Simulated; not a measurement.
# What other settings do to the phonons of Na3Sc (built on the sites of a database entry of LuTl3)

Which inputs matter for the phonons of Na3Sc (built on the sites of a database entry of LuTl3), and which break the run?

Calculated with an electronic-structure code; DFT PBEsol, scalar-relativistic, plane waves, PAW.

Report form: the programs' logs are mostly left out.

The structure was built from a prototype and need not be the compound's stable phase.

### Step 1. Set-up

Symmetry: Pm-3m, No. 221, cubic system. The conventional cell has a = 4.978 Å, b = 4.978 Å, c = 4.978 Å, α = 90.00°, β = 90.00°, γ = 90.00°. Sc has 12 Na at 3.52 Å nearest. Na has 8 Na at 3.52 Å and 4 Sc at 3.52 Å nearest. Farther neighbours are not listed.

### Step 2. Linear response at the zone centre

The cell comes from relaxations at this level that are not shown. The zone centre comes first: it holds the modes that light can see, as far as symmetry allows. No field response is asked, since the mesh shows no gap.

input.yaml

```yaml
crystal:
  lattice:
    - [4.9782181759, 0.0, 0.0]
    - [0.0, 4.9782181759, 0.0]
    - [0.0, 0.0, 4.9782181759]
  atoms:
    - { symbol: Sc, position: [0.0, 0.0, 0.0] }
    - { symbol: Na, position: [0.0, 0.5, 0.5] }
    - { symbol: Na, position: [0.5, 0.0, 0.5] }
    - { symbol: Na, position: [0.5, 0.5, 0.0] }
kpoints:
  mp_grid: { grid: [8, 8, 8] }
hamiltonian:
  xc: pbesol
scf:
  occupations: { method: methfessel_paxton, width: 0.15 }
output:
  eigenvalues: true
phonons:
  method: dfpt
```

Run with:

```
> dft run input.yaml --threads 8 --pin off --max-ram 14336MiB --backend cpu --events-out ev --progress --plain --runs-dir out
```

Wall time 23 s (8 threads of Arm Neoverse V1, shared host); peak memory 1.5 GiB.

This step gave:

- volume per atom: 30.84 Å³
- gap on the k-mesh: 0 eV
- sum-rule residual before enforcement: 2.17e-5 eV/Å²
- point group: m-3m
- highest optical mode at the zone centre (no LO-TO term): 175.5 cm⁻¹
- lowest optical zone-centre mode: 111.7 cm⁻¹

Patterns of degenerate modes are one choice out of their space. Modes at Γ, with each element's share of the kinetic energy:

```
mode  frequency (cm⁻¹)  symmetry  Sc %  Na %
   1               0.0  acoustic    39    61
   2               0.0  acoustic    39    61
   3               0.0  acoustic    39    61
   4             111.7       T1u    35    65
   5             111.7       T1u    35    65
   6             111.7       T1u    35    65
   7             134.6       T2u     0   100
   8             134.6       T2u     0   100
   9             134.6       T2u     0   100
  10             175.5       T1u    26    74
  11             175.5       T1u    26    74
  12             175.5       T1u    26    74
```

Displacements in mode 5 (111.7 cm⁻¹), the largest set to 1:
```
Sc1  0.04  0.02 -0.52
Na2 -0.08  0.00  0.01
Na3  0.00 -0.04  0.01
Na4  0.00  0.00  1.00
```

Displacements in mode 9 (134.6 cm⁻¹), the largest set to 1:
```
Sc1  0.00  0.00  0.00
Na2  0.00 -0.06  1.00
Na3  0.21  0.00 -1.00
Na4 -0.21  0.06  0.00
```

Before it was imposed, the acoustic sum rule was missed by 2.2e-5 eV/Å². Small misses are needed for a sound result but don't prove that mesh and cutoff are converged. The lowest optical mode is real, 112 cm⁻¹.

### Step 3. Response at finite wavevector

Stability and thermal properties need the whole zone. Linear response on a 2×2×2 q mesh gives force constants as far as a supercell of that size would.

input.yaml, as its differences from that of step 2:

```diff
@@ -20 +20,8 @@
   method: dfpt
+  qmesh: [2, 2, 2]
+  temperatures: { t_max: 1000, t_step: 50 }
+  qpath:
+    path:
+      - [[0.0, 0.0, 0.0], [0.0, 0.5, 0.0], [0.5, 0.5, 0.0], [0.0, 0.0, 0.0], [0.5, 0.5, 0.5], [0.0, 0.5, 0.0]]
+      - [[0.5, 0.5, 0.5], [0.5, 0.5, 0.0]]
+    npoints: 10
```

Run time: 97 s. Hardware: 8 threads; peak memory 1.3 GiB.

Numbers from this step:

```
sum-rule residual before enforcement                    : 2.29e-5 eV/Å²
lowest frequency on the path                            : 0 cm⁻¹
highest frequency on the path or at a solved wavevector : 175.5 cm⁻¹
mean frequency                                          : 112.3 cm⁻¹
Debye temperature (second moment)                       : 222 K
logarithmic mean frequency                              : 102.2 cm⁻¹
lowest mode on the q mesh (acoustic modes at Γ apart)   : 7.09 cm⁻¹
zero-point energy per atom                              : 20.88 meV
heat capacity at 300 K                                  : 24.27 J/(mol atoms K)
vibrational entropy at 300 K                            : 43.08 J/(mol atoms K)
```

Frequencies (cm⁻¹) solved at each irreducible wavevector; negative means imaginary. Frequencies by wavevector, by row:

```
q in reciprocal lattice units  star  mode 1  mode 2  mode 3  mode 4  mode 10  mode 11  mode 12
                        0 0 0     1       0       0       0   111.7    175.5    175.5    175.5
                     0 0 -0.5     3    71.4    82.1    82.1    92.8    150.2    158.8    158.8
                  0 -0.5 -0.5     3    36.2    36.2    61.5   100.6    144.8    144.8    152.8
               -0.5 -0.5 -0.5     1     7.1     7.1     7.1    61.6      167      167    170.5
```

Symmetry leaves 4 wavevectors to solve. The lowest mode among them, the acoustic zeros apart, lies at q = (-0.5, -0.5, -0.5) and is real, 7.1 cm⁻¹.

### Step 4. Test: Anderson mixing at beta 1.5

The change under test: Anderson mixing at beta 1.5. Strong mixing can keep the SCF from settling. Against the base run the input also has no q mesh and a cap on SCF iterations.

input.yaml, the sections that differ from step 3:

```yaml
scf:
  occupations: { method: methfessel_paxton, width: 0.15 }
  max_iter: 100
  mixing: { algorithm: anderson, beta: 1.5, ndim: 1, preconditioner: none }
phonons:
  method: dfpt
# crystal, kpoints, hamiltonian, output: as in step 3
```

Elapsed: 0.58 s, on 8 threads; peak memory 0.031 GiB.

The input was rejected at the start.

The program's message: “Error: invalid value for `scf.mixing.beta`: must be finite and in (0, 1]; got 1.5”

The fault put into the input: mixing far too strong.

### Step 5. Test: coarser exchange-correlation grid

The change under test: coarser exchange-correlation grid. A coarse grid for exchange and correlation breaks translation symmetry slightly, which shows in the acoustic modes.

input.yaml, the sections that differ from step 4:

```yaml
scf:
  occupations: { method: methfessel_paxton, width: 0.15 }
phonons:
  method: dfpt
  qmesh: [2, 2, 2]
  temperatures: { t_max: 1000, t_step: 50 }
  qpath:
    path:
      - [[0.0, 0.0, 0.0], [0.0, 0.5, 0.0], [0.5, 0.5, 0.0], [0.0, 0.0, 0.0], [0.5, 0.5, 0.5], [0.0, 0.5, 0.0]]
      - [[0.5, 0.5, 0.5], [0.5, 0.5, 0.0]]
    npoints: 10
basis:
  xc_grid: 1
# crystal, kpoints, hamiltonian, output: as in step 4
```

Elapsed: 1.9 min, on 8 threads; peak memory 1.5 GiB.

This step gave:

```yaml
sum_rule_residual_before_enforcement: 0.002120 eV/Å²
lowest_mode_on_the_q_mesh_acoustic_modes_at_gamma_apart: 7.06 cm⁻¹
```

Frequencies (cm⁻¹) solved at each irreducible wavevector; negative means imaginary. Frequencies by wavevector, by row:

```
q in reciprocal lattice units  star  mode 1  mode 2  mode 3  mode 4  mode 10  mode 11  mode 12
                        0 0 0     1       0       0       0   111.7    175.5    175.5    175.5
                     0 0 -0.5     3    71.4    82.1    82.1    92.8    150.2    158.8    158.8
                  0 -0.5 -0.5     3    36.2    36.2    61.4   100.6    144.8    144.8    152.8
               -0.5 -0.5 -0.5     1     7.1     7.1     7.1    61.6      167      167    170.4
```

Patterns of degenerate modes are one choice out of their space. The modes at Γ (shares of kinetic energy by element, %):

(Unchanged from step 2.)

With coarser exchange-correlation grid the modes on the same q mesh, paired by rank, move by up to 0.1 cm⁻¹.

### Step 6. What came out

```json
{"highest optical mode at the zone centre (no LO-TO term), base": "176 cm⁻¹", "lowest optical zone-centre mode, base": "112 cm⁻¹", "highest optical mode at the zone centre (no LO-TO term), coarser exchange-correlation grid": "176 cm⁻¹", "lowest optical zone-centre mode, coarser exchange-correlation grid": "112 cm⁻¹"}
```

What this shows: With Anderson mixing at beta 1.5 the run was refused at the start: mixing far too strong. With coarser exchange-correlation grid the modes on the same q mesh, paired by rank, move by up to 0.1 cm⁻¹. With no gap, or one that is small against the smearing, the frequencies hang on the k mesh and the smearing, most of all near Kohn anomalies. A phonon run warned that its eigensolver left some bands unconverged in a pass. The starting cell was built on a prototype and not taken from a measurement, so the phase need not exist. These are harmonic frequencies at zero temperature: anharmonic shifts, linewidths and thermal expansion are left out.

[Logs are printed without paths, hosts, clocks, repeated set-up lines and the standing remarks that a program may print on its own settings, such as how far it seeks lower states.]

[Hosts, paths, dates, database ids (printed as entryN), source tags and the programs' standing remarks are cut or masked in the printed files.]
